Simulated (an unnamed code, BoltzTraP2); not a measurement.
## LaAgS2 (invented, alpha-NaFeO2 type): band edges, effective masses and transport

How do electrons and holes move in LaAgS2 (invented, alpha-NaFeO2 type)? Find the band edges, their curvature and the transport coefficients against doping.

Method: DFT LDA, scalar-relativistic, plane waves, PAW, in the unnamed code.

**1. The starting structure**

It takes space group R-3m (No. 166, trigonal). Conventional cell: a = 4.144 Å, b = 4.144 Å, c = 20.300 Å, α = 90.00°, β = 90.00°, γ = 120.00°. Nearest to Ag lie 6 S at 2.93 Å. La has 6 S at 2.93 Å nearest. Nearest to S lie 3 Ag at 2.93 Å and 3 La at 2.93 Å. Farther neighbours and most contacts between anions are not listed.

**2. A first look on a coarse mesh**

A cheap first run: it tells metal from semiconductor and sets the mesh and the occupations of what follows.

input.yaml reads:

```yaml
crystal:
  lattice:
    - [2.071823, 1.196167, 6.766545]
    - [-2.071823, 1.196167, 6.766545]
    - [0.0, -2.392335, 6.766545]
  atoms:
    - { symbol: Ag, position: [1.0, 0.0, 0.0] }
    - { symbol: La, position: [0.5, 0.5, 0.5] }
    - { symbol: S, position: [0.25, 0.25, 0.25] }
    - { symbol: S, position: [0.75, 0.75, 0.75] }
kpoints:
  mp_grid: { grid: [6, 6, 6] }
hamiltonian:
  xc: lda
scf:
  occupations: { method: gaussian, width: 0.1 }
output:
  forces: true
  stress: true
  eigenvalues: true
```

On the command line:

```bash
$ dft run input.yaml --threads 2 --pin off --max-ram 5120MiB --backend cpu --events-out ev --progress --plain --runs-dir out
```

Numbers of over 12 decimals in the logs are rounded to 6 here.

The program printed:

```text
basis.fft_grid_basis auto: the FFT boxes are laid along the combinations [[1, 0, -1], [0, 1, -1], [0, 0, 1]] of the cell's own vectors, 4.144, 4.144 and 7.177 Å long. The dense box has 30×30×48 points. Along the cell's own vectors, as sized, it would have 48×48×48, 2.56 times as many. Of the 12 symmetry operations that the crystal satisfies within crystal.symmetry.tolerance (time reversal apart; of a slab, those that [...]
Engine: dft, x86_64-unknown-linux-gnu
Pseudopotentials: kind: paw
Pseudopotential: Ag, paw, valence charge 19, recommended cutoff 420 eV (normal), Ag.paw
Pseudopotential: La, paw, valence charge 11, recommended cutoff 420 eV (normal), La.paw
Pseudopotential: S, paw, valence charge 6, recommended cutoff 420 eV (normal), S.paw
Functional definition: SPW92
  exchange = slater_x
  correlation = pw_c
Crystal: 4 atoms, lattice volume = 100.615 Å³
Basis set: ecut = 420 eV, 1919 PW (Γ), FFT grids on a1−a3, a2−a3, a3
Bands: 26, of which v1, the nominal top of the filled ones, is band 21 counted from 1 (20 counted from 0)
Symmetry: 12 space group operations
Space group: R-3m (ITA 166), of the structure as read, at distance tolerance 4.7e-5 Å
k-points: 32 of 216
Non-local potential: Ag, projectors of the file, l = 0: 3, l = 1: 2, l = 2: 2, l = 3: 1
Non-local potential: La, projectors of the file, l = 0: 3, l = 1: 2, l = 2: 2, l = 3: 3
Non-local potential: S, projectors of the file, l = 0: 2, l = 1: 2, l = 2: 2
PAW form: soft (Blöchl's): semilocal exchange-correlation on the pseudo side does not see the compensation charge
PAW frozen core: Ag, regenerated for the run's functional, and the local potential with it (the file was generated under x = pbe(κ = 0.804, μ = 0.219515), c = pbe(β = 0.066725))
PAW frozen core: La, regenerated for the run's functional, and the local potential with it (the file was generated under x = pbe(κ = 0.804, μ = 0.219515), c = pbe(β = 0.066725))
PAW frozen core: S, regenerated for the run's functional, and the local potential with it (the file was generated under x = pbe(κ = 0.804, μ = 0.219515), c = pbe(β = 0.066725))
PAW one-centre angular grid: Ag, 590 points (default); XC on 64 Gauss nodes
PAW one-centre angular grid: La, 590 points (default); XC on 64 Gauss nodes
PAW one-centre angular grid: S, 110 points (default); XC on 64 Gauss nodes
Initial density: superposition of atomic densities (neutral atoms: chi_scale 0, normalization atom), corrected by the library's trained network
Initial wavefunctions: pseudopotential atomic-orbital guess
Functional: x = slater, c = lda
SCF iter   1: F=—  HF=-15278.076859 eV  |F-HF|=—  |Δ(HF+E_count)|=         —  Δρ=8.02e-3  dr2=6.32e-2  ethr=1.77e-3  ⟨swp⟩=3.8  Hψ=2905  notcnv=0
preconditioner: auto → Resta (q_TF=auto, 2.359 Å⁻¹)  ε∞=7.4  [insulator: Δε(μ)=1.841 eV  Ē_g=8.281 eV  σ=0.100 eV  W_gap=1.00  n_scr=28 (ndim 8)  ℏωp=20.9 eV  f_vac=0.003  D(μ)=0.00/eV (n_scr^D=0)  ε∞_Penn≈7.4]
SCF iter   2: F=—  HF=-15278.062772 eV  |F-HF|=—  |Δ(HF+E_count)|=   1.41e-2  Δρ=3.14e-3  dr2=8.24e-3  ethr=1.50e-4  ⟨swp⟩=2.4  Hψ=1564  notcnv=0  defer=32
SCF iter   3: F=—  HF=-15278.060867 eV  |F-HF|=—  |Δ(HF+E_count)|=   1.91e-3  Δρ=1.44e-3  dr2=1.97e-3  ethr=1.96e-5  ⟨swp⟩=1.8  Hψ=956  notcnv=0
automatic band count: iteration 3 solves 25 bands in place of 26: the levels show a gap, and the empty bands left out lie too high to hold charge; the band table lists the bands solved (type scf.n_extra_bands for more)
SCF iter   4: F=—  HF=-15278.060355 eV  |F-HF|=—  |Δ(HF+E_count)|=   5.12e-4  Δρ=2.43e-4  dr2=7.18e-5  ethr=4.68e-6  ⟨swp⟩=2.1  Hψ=1163  notcnv=0
SCF iter   5: F=—  HF=-15278.060347 eV  |F-HF|=—  |Δ(HF+E_count)|=   7.65e-6  Δρ=1.06e-4  dr2=9.06e-6  ethr=1.71e-7  ⟨swp⟩=2.0  Hψ=1366  notcnv=0
SCF iter   6: F=—  HF=-15278.060350 eV  |F-HF|=—  |Δ(HF+E_count)|=   3.01e-6  Δρ=1.93e-5  dr2=4.55e-7  ethr=2.16e-8  ⟨swp⟩=2.2  Hψ=1388  notcnv=0
SCF iter   7: F=-15278.060350 eV  HF=-15278.060350 eV  |F-HF|=5.96e-9  |Δ(HF+E_count)|=   2.27e-7  Δρ=3.33e-6  dr2=1.27e-8  ethr=2.38e-10  ⟨swp⟩=6.9  Hψ=3742  notcnv=0
SCF 1 converged in 7 iterations: F = -15278.060350 eV  dr2 = 1.27e-8
  greatest PAW one-centre occupation: 1.002 electrons in one spin orbital (limit 2), on the Ag atom at site 0 (counted from 0), in its partial waves of l = 0
SCF converged after 7 iterations
Free energy (F): -15278.060350 eV
Harris-Foulkes:  -15278.060350 eV  (|F-HF|=5.96e-9)
Internal energy: -15278.060350 eV  (E = F + TS)
E sigma→0 (E₀):  -15278.060350 eV
Fermi energy:    8.624674 eV
--- Per-component energies (eV) ---
  E_band       = -419.348902
  E_kinetic    = 929.116246
  E_local      = -4052.099328  (includes V_loc(G=0)·N_el)
  E_nonlocal   = 249.419652
  E_hartree    = 1751.939515
  E_xc         = -510.826111
  E_vxc        = -552.642891  (∫ρ·V_xc dr)
  E_paw        = -10155.758178  (= ΣΔE_a)
  E_vpaw       = -497.022407  (= ΣTr[D̂ρ^β])
  E_aug_tail   = 0.000259  (compensation charges beyond the density's cutoff)
  E_ewald      = -3491.206325
  E_core_change = 1.353919  (= ΣΔE_core)
  E_smearing   = -0.000000  (= −TS)
  E_closure    = -0.000000  (closes the sum)
  Σ components = -15278.060350   (vs F -15278.060350, Δ=0.00e0)
--- Forces (eV/Å), atoms counted from 1 ---
  atom   1  Ag     0.00000000    -0.00000000    -0.00000000
  atom   2  La     0.00000000     0.00000000     0.00000000
  atom   3  S      0.00000000     0.00000001    -0.22071653
  atom   4  S      0.00000000    -0.00000001     0.22071653
  max |Σ_I F_I| component: 5.55e-17 eV/Å
--- Stress (GPa, compression-positive) ---
       -5.294029       0.000000       0.000000
        0.000000      -5.294029       0.000000
        0.000000       0.000000     -11.446455
  P = ⅓ Tr σ = -7.3448 GPa (-73.448 kbar)
--- Band table (eV; the first three rows and the last of 32) ---
  k-point 0: bands = [... 17 lower, 6.6647, 6.8998, 6.9794, 6.9794, 9.6534, 10.4238, 10.7165, 10.7165]
  k-point 1: bands = [... 17 lower, 6.4569, 6.4842, 7.1757, 7.5223, 10.1464, 10.2959, 10.6036, 10.6594]
  k-point 2: bands = [... 17 lower, 6.0604, 6.4158, 7.2297, 7.5041, 9.9050, 10.4607, 10.5548, 10.6249]
  k-point 31: bands = [... 17 lower, 5.9284, 5.9284, 7.6684, 7.6684, 10.4552, 10.6937, 10.7333, 10.7333]
```

The job ended after 1.9 s (2 threads of Intel Xeon at 2.60GHz (Ice Lake), shared host; peak memory 0.46 GiB).

This step gave:

```
free energy                         : -15278.0604 eV
pressure                            : -7.345 GPa
energy per atom                     : -3819.5151 eV
volume per atom                     : 25.15 Å³
VBM k                               : -0.5, -0.5, -0.5
CBM k                               : 0, -0.5, -0.5
gap on the ground-state mesh        : 1.914 eV
direct gap on the ground-state mesh : 2.133 eV
```

Force by atom:

```csv
atom,x (eV/Å),y (eV/Å),z (eV/Å),size
Ag1,0.000,0.000,0.000,0.000
La2,0.000,0.000,0.000,0.000
S3,0.000,0.000,-0.221,0.221
S4,0.000,0.000,0.221,0.221
```

The cell starts stretched (-7.3 GPa), and the mesh shows a gap of 1.91 eV.

**3. Relaxing the structure**

Gaps and masses hang on the geometry, which is therefore relaxed at this level first.

input.yaml, the sections that differ from step 2:

```yaml
kpoints:
  mp_grid: { grid: [9, 9, 9] }
scf:
  occupations: { method: gaussian, width: 0.02 }
output:
  forces: true
  stress: true
  eigenvalues: true
  write_density: true
  write_potential: true
  elf: true
  volumetric_format: npy
relax:
  adjacent_minimum: "off"
  f_tol: 0.005
  max_steps: 80
  cell: { stress_tol: 0.05 }
# crystal, hamiltonian: as in step 2
```

The program printed:

```text
[...]
Crystal: 4 atoms, lattice volume = 100.615 Å³
Basis set: ecut = 420 eV, 1919 PW (Γ), FFT grids on a1−a2, a2, −a2+a3
Bands: 26, of which v1, the nominal top of the filled ones, is band 21 counted from 1 (20 counted from 0)
Symmetry: 12 space group operations
[...]
k-points: 85 of 729
[...]
SCF iter   1: F=—  HF=-15278.077928 eV  |F-HF|=—  |Δ(HF+E_count)|=         —  Δρ=8.02e-3  dr2=6.32e-2  ethr=1.77e-3  ⟨swp⟩=4.6  Hψ=8290  notcnv=0
[...]
SCF iter   7: F=-15278.061320 eV  HF=-15278.061320 eV  |F-HF|=4.95e-9  |Δ(HF+E_count)|=   2.07e-7  Δρ=3.33e-6  dr2=1.30e-8  ethr=2.38e-10  ⟨swp⟩=13.6  Hψ=17194  notcnv=0
SCF 1 converged in 7 iterations: F = -15278.061320 eV  dr2 = 1.30e-8
[...]
relax step   1: F+E_penalty+E_count = -15278.06131987 eV  Δ(F+E_penalty+E_count) = +0.000e0 eV  max|allowed force component| = 2.191e-1 eV/Å  Δτ_max = 0.0000 Å  P = -7.348 GPa  Ω = 100.615 Å³  (7 SCF iters, dr2 threshold 1.00e-7 eV, accepted)
Crystal: 4 atoms, lattice volume = 92.301 Å³
Basis set: ecut = 420 eV, 1803 PW (Γ), FFT grids on a1−a2, a2, −a2+a3
[...]
iter 1 solved again at ethr=8.07e-4 eV; its pass at ethr=3.10e-3 eV (dr2=3.39e-1 eV) is discarded
[...]
SCF iter   7: F=-15278.394374 eV  HF=-15278.394374 eV  |F-HF|=3.12e-9  |Δ(HF+E_count)|=   5.87e-7  Δρ=7.40e-6  dr2=5.28e-8  ethr=9.52e-10  ⟨swp⟩=14.2  Hψ=19175  notcnv=0
SCF 2 converged in 7 iterations: F = -15278.394374 eV  dr2 = 5.28e-8
relax step   2: F+E_penalty+E_count = -15278.39437437 eV  Δ(F+E_penalty+E_count) = -3.331e-1 eV  max|allowed force component| = 4.390e-1 eV/Å  Δτ_max = 0.0286 Å  P = -2.271 GPa  Ω = 92.301 Å³  energy of the carried Pulay correction = +5.514e-4 eV  (7 SCF iters, dr2 threshold 4.00e-7 eV, accepted)
Crystal: 4 atoms, lattice volume = 87.625 Å³
Basis set: ecut = 420 eV, 1695 PW (Γ), FFT grids on a1−a2, a2, −a2+a3
[...]
SCF iter   7: F=-15278.591764 eV  HF=-15278.591764 eV  |F-HF|=4.84e-9  |Δ(HF+E_count)|=   1.70e-8  Δρ=4.02e-6  dr2=1.66e-8  ethr=9.52e-10  ⟨swp⟩=10.7  Hψ=17829  notcnv=0
SCF 3 converged in 7 iterations: F = -15278.591764 eV  dr2 = 1.66e-8
relax step   3: F+E_penalty+E_count = -15278.59176358 eV  Δ(F+E_penalty+E_count) = -1.974e-1 eV  max|allowed force component| = 1.034e-1 eV/Å  Δτ_max = 0.0883 Å  P = -0.452 GPa  Ω = 87.625 Å³  energy of the carried Pulay correction = +8.830e-4 eV  (7 SCF iters, dr2 threshold 4.00e-7 eV, accepted)
[...]
relax step   4: F+E_penalty+E_count = -15278.68701621 eV  Δ(F+E_penalty+E_count) = -9.525e-2 eV  max|allowed force component| = 4.050e-2 eV/Å  Δτ_max = 0.0220 Å  P = -0.024 GPa  Ω = 85.786 Å³  energy of the carried Pulay correction = +1.018e-3 eV  (6 SCF iters, dr2 threshold 4.00e-7 eV, accepted)
[...]
relax step   5: F+E_penalty+E_count = -15278.70593842 eV  Δ(F+E_penalty+E_count) = -1.892e-2 eV  max|allowed force component| = 5.898e-3 eV/Å  Δτ_max = 0.0115 Å  P = +0.097 GPa  Ω = 84.714 Å³  energy of the carried Pulay correction = +1.098e-3 eV  (6 SCF iters, dr2 threshold 4.00e-7 eV, accepted)
[...]
relax step   6: F+E_penalty+E_count = -15278.70617146 eV  Δ(F+E_penalty+E_count) = -2.330e-4 eV  max|allowed force component| = 2.158e-3 eV/Å  Δτ_max = 0.0006 Å  P = -0.028 GPa  Ω = 84.728 Å³  energy of the carried Pulay correction = +1.097e-3 eV  (5 SCF iters, dr2 threshold 7.41e-8 eV, accepted)
[...]
SCF iter   6: F=-15278.705317 eV  HF=-15278.705317 eV  |F-HF|=1.82e-12  |Δ(HF+E_count)|=  7.28e-12  Δρ=8.16e-8  dr2=6.78e-12  ethr=1.00e-12  ⟨swp⟩=6.0  Hψ=11111  notcnv=0
SCF 7 converged in 6 iterations: F = -15278.705317 eV  dr2 = 6.78e-12
relax step   7: F+E_penalty+E_count = -15278.70531658 eV  Δ(F+E_penalty+E_count) = +8.549e-4 eV  max|allowed force component| = 2.163e-3 eV/Å  Δτ_max = 0.0000 Å  P = -0.029 GPa  Ω = 84.728 Å³  stress off target by 3.51e-2 GPa  SCF on the basis re-selected at this cell (its energy is not comparable with the rows above)  (6 SCF iters)
basis re-selected at this cell: Δ(F+E_penalty+E_count) = +8.549e-4 eV, ΔP = -0.001 GPa vs the last step (what re-selecting the basis moved, of the pressure what is left beyond the Pulay correction that the steps carried, after the strain that the cell walked since its last selection, with what the two solves' SCF thresholds leave and, on support functions, any second-order correction that the steps lacked; it is no measure of the basis error at this ecutwfc). The dense FFT grid was sized anew with the basis: this SCF ran on 30×45×30 points, the steps before it on 30×48×30, so part of this shift can come from that change (see relax.cell in the input reference). [rest of the remark cut]
SCF converged after 6 iterations
Free energy (F): -15278.705317 eV
[...]
Internal energy: -15278.705317 eV  (E = F + TS)
E sigma→0 (E₀):  -15278.705317 eV
Fermi energy:    11.457936 eV
[...]
--- Forces (eV/Å), atoms counted from 1 ---
  atom   1  Ag     0.00000000     0.00000000     0.00000000
  atom   2  La     0.00000000     0.00000000     0.00000000
  atom   3  S      0.00000000    -0.00000000     0.00216334
  atom   4  S      0.00000000     0.00000000    -0.00216334
  max |Σ_I F_I| component: 4.34e-19 eV/Å
--- Stress (GPa, compression-positive) ---
       -0.026141      -0.000000       0.000000
       -0.000000      -0.026141       0.000000
        0.000000       0.000000      -0.035096
  P = ⅓ Tr σ = -0.0291 GPa (-0.291 kbar)
--- Band table (eV; the first three rows and the last of 85) ---
  k-point 0: bands = [... 17 lower, 9.0309, 9.1466, 9.1466, 9.8826, 12.8961, 13.2191, 13.4475, 13.4475, ... 1 higher]
  k-point 1: bands = [... 17 lower, 8.7609, 9.1880, 9.4178, 10.1416, 12.8726, 13.2991, 13.3553, 13.5304, ... 1 higher]
  k-point 2: bands = [... 17 lower, 8.3962, 8.7221, 9.7725, 10.1092, 12.6640, 13.2046, 13.3347, 13.7075, ... 1 higher]
  k-point 84: bands = [... 17 lower, 8.3852, 8.6492, 9.9202, 10.0907, 12.7585, 12.9671, 13.1743, 13.5845, ... 1 higher]
--- Relaxed structure (6 steps of the walk, 6 accepted, 1 SCFs on fresh bases) ---
  F+E_penalty+E_count = -15278.70531658 eV   max|allowed force component| = 2.163e-3 eV/Å   (the final SCF, on the basis selected at the relaxed cell)
  cell:  # Å, volume = 84.7284 Å³
    - [2.098791, 1.211737, 5.552649]
    - [-2.098791, 1.211737, 5.552649]
    - [0, -2.423475, 5.552649]
  atoms:
    - { symbol: Ag, position: [1.0, 0.0, -5.551115123125783e-17] }
    - { symbol: La, position: [0.500000, 0.500000, 0.500000] }
    - { symbol: S, position: [0.254618, 0.254618, 0.254618] }
    - { symbol: S, position: [0.745382, 0.745382, 0.745382] }
```

Run time: 40 s. Hardware: 2 threads; peak memory 0.58 GiB.

The steps of the relaxation:

```csv
step,energy less that of the first step (eV),largest force component (eV/Å),pressure (GPa),volume (Å³)
1,0.0000,0.2191,-7.35,100.62
2,-0.3331,0.4390,-2.27,92.30
3,-0.5304,0.1034,-0.45,87.62
4,-0.6257,0.0405,-0.02,85.79
5,-0.6446,0.0059,0.10,84.71
6,-0.6449,0.0022,-0.03,84.73
7*,-0.6440,0.0022,-0.03,84.73
```

Relaxation steps marked * repeat the geometry before them on a plane-wave basis chosen anew for their cell, so energy and pressure can jump there.

The run keeps the 12 symmetry operations that it works with, so distortions that break them were not tested.

```csv
cell as run,before,after,change
a (Å),7.177,6.058,-15.6 %
b (Å),7.177,6.058,-15.6 %
c (Å),7.177,6.058,-15.6 %
α (°),33.56,40.54,+20.8 %
β (°),33.56,40.54,+20.8 %
γ (°),33.56,40.54,+20.8 %
volume (Å³/atom),25.15,21.18,-15.8 %
```

The atoms that moved most (Å, as changes of fractional coordinates times the final cell):

```csv
atom,dx,dy,dz,length
S3,0.000,0.000,0.077,0.077
S4,0.000,0.000,-0.077,0.077
```

The relaxed structure:

```xyz
4
Lattice="2.0988 1.2117 5.5526 -2.0988 1.2117 5.5526 0.0000 -2.4235 5.5526" Properties=species:S:1:pos:R:3 pbc="T T T"
Ag    2.0988    1.2117    5.5526
La    0.0000    0.0000    8.3290
S     0.0000    0.0000    4.2414
S     0.0000    0.0000   12.4165
```

Numbers from this step:

| Item | Value |
| --- | --- |
| free energy | -15278.7053 eV |
| pressure | -0.02913 GPa |
| energy per atom | -3819.6763 eV |
| volume per atom | 21.18 Å³ |
| VBM k | 0.1111, 0.4444, -0.3333 |
| CBM k | 0.1111, 0.3333, 0.3333 |
| gap on the ground-state mesh | 1.926 eV |
| direct gap on the ground-state mesh | 1.986 eV |

ELF in the ac plane of the cell as run, not the conventional one, at fractional y = 0.000, with atoms of Ag within 0.2 Å of it. It is the smooth field of the valence electrons, not physical close to the nuclei.

Ten even steps from '0' (0.06) to '9' (0.81), each cell a mean:
```
98631133100000147
67641146531000024
35642137864200001
12332127987520000
11111115999852000
22211002799985200
24553200489997410
14788630048998630
02689974004799851
01479998400257763
10258999730012343
10025899962011111
10002589983112211
10000257885113443
31000024675213666
74100001244212578
97311110012211369
```
Columns run along a (6.1 Å), rows up along c (6.1 Å). Atoms in or near the plane, at fractional coordinates: Ag at (0.00, 0.00).

Electrostatic potential energy in the ac plane of the cell as run, not the conventional one, at fractional y = 0.000, with atoms of Ag within 0.2 Å of it. With pseudopotentials it is smooth inside the atoms' cores, unlike the true potential.

Values in eV, 9 rows by 16 columns, each cell a mean:
```
-24 -25 -19  -1  12  14  14  13  13  13  14  14  14  11   1 -16
  1 -10 -14  -8   6  12  13  11  11  11  12  13  14  14  13  10
 14  12  10   8  10  12  13  12   8   5   7  10  12  13  14  14
 14  14  13  12  13  14  14  14  13   8   4   5   9  12  13  14
 14  13  12  10   8   9  12  14  14  14  12  10  10  11  13  13
 14  14  13  11   8   3   4   9  13  14  14  13  12  13  13  14
 14  14  14  13  12  10   7   7  10  13  13  10   5   4   8  12
  1  10  14  14  14  13  13  12  12  13  13  11  -2 -15 -19 -13
-24 -14   3  12  14  14  14  13  13  14  14  14   9  -6 -22 -26
```
Columns run along a (6.1 Å; values clipped at the 3rd and 97th percentile), rows up along c (6.1 Å). Atoms in or near the plane, at fractional coordinates: Ag at (0.00, 0.00).

Valence density in the ac plane of the cell as run, not the conventional one, at fractional y = 0.000, with atoms of Ag within 0.2 Å of it. It is the smooth field of the valence electrons, not physical close to the nuclei.

Values in e/Å³, 9 rows by 16 columns, each cell a mean:
```
13 13  5  1  0  0  0  0  0  0  0  0  0  0  1  6
 1  3  3  2  0  0  0  0  0  0  0  0  0  0  0  0
 0  0  0  0  0  0  0  0  0  1  1  0  0  0  0  0
 0  0  0  0  0  0  0  0  0  0  1  1  0  0  0  0
 0  0  0  0  0  0  0  0  0  0  0  0  0  0  0  0
 0  0  0  0  0  1  1  0  0  0  0  0  0  0  0  0
 0  0  0  0  0  0  1  1  0  0  0  0  0  1  0  0
 1  0  0  0  0  0  0  0  0  0  0  0  1  3  6  4
13  5  1  0  0  0  0  0  0  0  0  0  0  2  8 16
```
Columns run along a (6.1 Å), rows up along c (6.1 Å). Atoms in or near the plane, at fractional coordinates: Ag at (0.00, 0.00).

**4. Relaxation**

This relaxation starts from the cell in which the run before ended, with a plane-wave basis chosen for that cell.

input.yaml, the sections that differ from step 3:

```yaml
crystal:
  lattice:
    - [2.0987908339, 1.2117373161, 5.552648683]
    - [-2.0987908339, 1.2117373161, 5.552648683]
    - [0.0, -2.4234750426, 5.5526485935]
  atoms:
    - { symbol: Ag, position: [1.0, 0.0, 0.0] }
    - { symbol: La, position: [0.5, 0.5, 0.5] }
    - { symbol: S, position: [0.2546182379, 0.2546182379, 0.2546182379] }
    - { symbol: S, position: [0.7453817621, 0.7453817621, 0.7453817621] }
output:
  forces: true
  stress: true
  eigenvalues: true
# kpoints, hamiltonian, scf, relax: as in step 3
```

The program printed:

```text
[...]
Crystal: 4 atoms, lattice volume = 84.728 Å³
Basis set: ecut = 420 eV, 1645 PW (Γ), FFT grids on a1−a3, a2−a3, a3
Bands: 26, of which v1, the nominal top of the filled ones, is band 21 counted from 1 (20 counted from 0)
Symmetry: 12 space group operations
[...]
k-points: 85 of 729
[...]
--- Relaxed structure (1 steps of the walk, 1 accepted, 1 SCFs on fresh bases) ---
[...]
cell:  # Å, volume = 84.7284 Å³
    - [2.098791, 1.211737, 5.552649]
    - [-2.098791, 1.211737, 5.552649]
    - [0.0, -2.423475, 5.552649]
  atoms:
    - { symbol: Ag, position: [1.0, 0.0, 0.0] }
    - { symbol: La, position: [0.5, 0.5, 0.5] }
    - { symbol: S, position: [0.2546182379, 0.2546182379, 0.2546182379] }
    - { symbol: S, position: [0.745382, 0.745382, 0.745382] }
[key lines of the parts left out:]
SCF converged after 4 iterations
Free energy (F): -15278.705317 eV
Fermi energy:    11.457937 eV
P = ⅓ Tr σ = -0.0291 GPa (-0.291 kbar)
```

Elapsed: 8.4 s, on 2 threads; peak memory 0.54 GiB; 16 s of CPU time.

Little changed from the start: no atom moved by 0.005 Å and no cell edge by 0.1 %.

Numbers from this step:

```
pressure : -0.02912 GPa
```

[end of part 1 of 3]

[Launcher and loader lines and one remark on files are left out of these logs.]

[Logs are printed without paths, hosts, clocks, repeated set-up lines and the standing remarks that a program may print on its own settings, such as how far it seeks lower states.]

[Hosts, paths, dates, database ids (printed as entryN), source tags and the programs' standing remarks are cut or masked in the printed files.]
